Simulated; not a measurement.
# Ge7H2 (hydrogen-terminated (110) film, 7 layers): the gap up the ladder of methods, part 2 of 2

Aim: the gap of Ge7H2 (hydrogen-terminated (110) film, 7 layers) at several levels of theory on one structure, with the time that each takes.

Density functionals, hybrids and G0W0, plane waves, PAW. Known limits of the many-body steps: finite bands, screening cutoff and k mesh; no spin-orbit coupling in G0W0.

So far. Step 3 (PBEsol+SOC on the 6×4×1 mesh): Over mesh and listed points the gap is 0.464 eV, from k = Γ to k = (0.000, 0.500, 0.000). The least direct gap found is 0.840 eV, at k = Γ. PBEsol+SOC against PBEsol: 0.464 − 0.483 = −0.019 eV, with the same mesh, set of files (read in its fully relativistic form for the spin-orbit run) and cutoff, and both edges at the same k points.

**5. G0W0@PBEsol, 4×4×1 mesh, 1742 empty bands, screening to 75 eV, PAW set soft_1 files**

G0W0 replaces the xc potential by a self-energy built once from the orbitals of the start. Levels are corrected in the window of bands that the input names, at points of the mesh.

This step: G0W0 on PBEsol, plane waves, PAW; PAW set soft_1.

Contents of input.yaml:

```yaml
crystal:
  lattice:
    - [4.000810168, 0.0, 0.0]
    - [0.0, 5.658, 0.0]
    - [0.0, 0.0, 52.2]
  atoms:
    - { symbol: Ge, position: [0.0, 0.002935227, 0.3854004687] }
    - { symbol: Ge, position: [0.0, 0.7500073154, 0.423252716] }
    - { symbol: Ge, position: [0.5, 0.4999926846, 0.423252716] }
    - { symbol: Ge, position: [0.5, 0.247064773, 0.3854004687] }
    - { symbol: Ge, position: [0.0, -0.0002189843, 0.4615857768] }
    - { symbol: Ge, position: [0.0, 0.7502259622, 0.5] }
    - { symbol: Ge, position: [0.5, 0.4997740378, 0.5] }
    - { symbol: Ge, position: [0.5, 0.2502189843, 0.4615857768] }
    - { symbol: Ge, position: [0.0, -0.0002189843, 0.5384142232] }
    - { symbol: Ge, position: [0.0, 0.7500073154, 0.576747284] }
    - { symbol: Ge, position: [0.5, 0.4999926846, 0.576747284] }
    - { symbol: Ge, position: [0.5, 0.2502189843, 0.5384142232] }
    - { symbol: Ge, position: [0.0, 0.002935227, 0.6145995313] }
    - { symbol: Ge, position: [0.5, 0.247064773, 0.6145995313] }
    - { symbol: H, position: [0.0, 0.8436491525, 0.3611881682] }
    - { symbol: H, position: [0.5, 0.4063508475, 0.3611881682] }
    - { symbol: H, position: [0.0, 0.8436491525, 0.6388118318] }
    - { symbol: H, position: [0.5, 0.4063508475, 0.6388118318] }
  periodic: [true, true, false]
kpoints:
  mp_grid: { grid: [4, 4, 1] }
hamiltonian:
  xc: pbesol
  pseudopotentials: { kind: paw, paw: { folder: soft_1 }, xc_functional: pbe }
scf:
  occupations: { method: fixed }
  convergence: { dr2_threshold: 1.0e-10 }
gw:
  n_empty_bands: 1742
  ecut_chi: 75.0
  qp_bands: [v4, c4]
  qp_kpoints: band_edges
  screening: { model: contour_deformation }
```

The run is started by

```console
> dft run input.yaml --threads 3 --pin off --max-ram 92160MiB --backend cuda --events-out ev --progress --plain --runs-dir out --devices 1 --max-vram 13GiB
```

Numbers of over 12 decimals in the logs are rounded to 6 here.

Output:

```text
GPUs: using 1 of 1 available (devices: 1).
[...]
GPU FFT provider: cuFFT
GPU libraries: cuBLAS 13.8.2, cuFFT 12.4.0, cuSOLVER 12.3.4
Crystal: 18 atoms, lattice volume = 1181.630 Å³
Basis set: ecut = 420 eV, 23197 PW (Γ)
Bands: 120, of which v1, the nominal top of the filled ones, is band 100 counted from 1 (99 counted from 0)
Symmetry: 8 space group operations
[...]
k-points: 9 of 16
[...]
0   104     -2.7996    -6.9812    -3.5947   -10.7237  0.7464    -2.6506    -2.6517  root
[...]
8   101     -3.2759   -10.0173    -3.3553   -13.7085  0.7411    -2.9341    -2.9400  root
     8   102     -3.2759   -10.0173    -3.3553   -13.7085  0.7411    -2.9341    -2.9400  root
     8   103     -1.9930    -9.2065    -3.8788   -13.5000  0.7372    -1.5651    -1.5782  root
     8   104     -1.9930    -9.2065    -3.8788   -13.5000  0.7372    -1.5651    -1.5782  root
[key lines of the parts left out:]
SCF converged after 13 iterations
Free energy (F): -59610.196381 eV
Fermi energy:    -4.177675 eV
```

Wall time 4 min (1 × NVIDIA H100 80GB HBM3 (shared by 6 runs) with 3 threads of AMD EPYC 7R13 (Zen 3), shared host); peak memory 12 GiB; 6 min of CPU time.

This step gave:

* bands summed: 1842
* plane waves in the screening matrix: 1695
* G0W0 gap over the corrected points: 1.122 eV
* k of the valence top: 0, 0, 0
* k of the conduction bottom: 0, -0.5, 0
* starting gap on the mesh: 0.4747 eV
* Z at the valence top: 0.7368
* Z at the conduction bottom: 0.7425
* least direct G0W0 gap over the corrected points: 1.386 eV

Over 5 of 9 irreducible mesh points the G0W0 gap is 1.122 eV, from k = Γ to k = (0.000, -0.500, 0.000). The PBEsol gap of this run on the mesh is 0.475 eV. The two states that bound the G0W0 gap lie that far apart at the start, so the correction of the gap is 1.122 − 0.475 = +0.647 eV. The program's warnings for this run: subspace factor gpu capped.

**6. All levels together**

Each gap is the least one over the points named; times are wall times on shared hosts, not benchmarks. A G0W0 time includes the run's own self-consistent start. Runs with listed points see these and the mesh alone, so an edge that moves elsewhere is missed. Rows marked * are further runs, not shown as steps, whose inputs differ from the G0W0 step on the same start in the columns given; solver thresholds can differ too. Symmetry makes (0.000, 0.500, 0.000) and (0.000, -0.500, 0.000) one point.

```tsv
level	mesh	files, cutoff	bands summed, screening	points	gap (eV)	valence top	conduction bottom	least direct gap (eV)	time
PBEsol	6×4×1	soft_1 PAW, 420 eV	-	mesh and path	0.483	Γ	(0.000, 0.500, 0.000)	0.858	15 s
PBEsol+SOC	6×4×1	soft_1 PAW, 420 eV	-	mesh and listed points	0.464	Γ	(0.000, 0.500, 0.000)	0.840	22 s
HSE06	6×4×1	soft_1 PAW, 420 eV	-	mesh and listed points	1.187	Γ	(0.000, 0.500, 0.000)	1.479	4.5 min
G0W0@PBEsol*	4×4×1	soft_1 PAW, 420 eV	804, 41 eV	5 of 9 irreducible mesh points	1.023	Γ	(0.000, -0.500, 0.000)	1.227	84 s
G0W0@PBEsol	4×4×1	soft_1 PAW, 420 eV	1842, 75 eV	5 of 9 irreducible mesh points	1.122	Γ	(0.000, -0.500, 0.000)	1.386	4 min
```

**7. Outcome**

| Item | Value |
| --- | --- |
| PBEsol, over mesh and path | 0.483 eV |
| PBEsol+SOC, over mesh and listed points | 0.464 eV |
| HSE06, over mesh and listed points | 1.187 eV |
| G0W0@PBEsol (1842 bands, 4×4×1), over 5 of 9 irreducible mesh points | 1.122 eV |
| known limits | finite bands, screening cutoff and k mesh; no spin-orbit coupling in G0W0 |

What this shows: The rows run from 0.464 eV (PBEsol+SOC) to 1.187 eV (HSE06). They differ in mesh, bands and screening cutoff of G0W0 and the points over which the gap was sought as well as in level, so only pairs that share these are like for like. PBEsol+SOC against PBEsol: 0.464 − 0.483 = −0.019 eV, with the same mesh, set of files (read in its fully relativistic form for the spin-orbit run) and cutoff, and both edges at the same k points. The spin-orbit run sees mesh and listed points alone, so its gap is an upper bound: the coupling can move an edge off these points, and the change over the zone, its sign included where it is small, is not known. HSE06 against PBEsol: 1.187 − 0.483 = +0.704 eV, with the same mesh, files and cutoff, and both edges at the same k points. G0W0@PBEsol (1842 bands, 4×4×1) moves the gap of its own start on the mesh by 1.122 − 0.475 = +0.647 eV, between the same two levels. Both edges that PBEsol shows over mesh and path lie at k points where levels were corrected. Levels at other points were not corrected, so a lower G0W0 gap elsewhere in the zone is not ruled out. What spin-orbit coupling does to the G0W0 levels was not computed, so no sum with the G0W0 gap is formed. For G0W0@PBEsol: from 804 bands and 41 eV to 1842 bands and 75 eV the gap moves by 1.122 − 1.023 = +0.099 eV; bands and screening cutoff rise together, so their parts are not told apart. Two runs can't test a law of convergence, so the limit is not known. For G0W0@PBEsol (1842 bands, 4×4×1): the program's warnings for this run: subspace factor gpu capped. For the further run with 804 bands on the 4×4×1 mesh, the program warns: eigensolver not converged. The G0W0 runs are scalar-relativistic. No pair of G0W0 runs that differ in the mesh alone is shown (4×4×1 is a supercell whose nearest images lie 16 Å apart), so the error from the mesh is not known here. G0W0 is shown with one set of atomic data (soft_1 PAW), so the error from the files is not known here. Failed or unusable runs of this series, left out of the table: G0W0@HSE06 (4×4×1 mesh, soft_1 PAW files, 420 eV, 809 empty bands) reached its time limit after 18 min.

[Paths, hosts, dates, memory and timing lines, banners, echoed tables and standing remarks are left out of the program output.]

[Logs are printed without paths, hosts, clocks, repeated set-up lines and the standing remarks that a program may print on its own settings, such as how far it seeks lower states.]

[Runs of the session that timed out or met a known fault of the program may be left out.]

[Cells called generated may have been cut or substituted from an entry of the Crystallography Open Database or the Materials Project.]

[Hosts, paths, dates, database ids (printed as entryN), source tags and the programs' standing remarks are cut or masked in the printed files.]
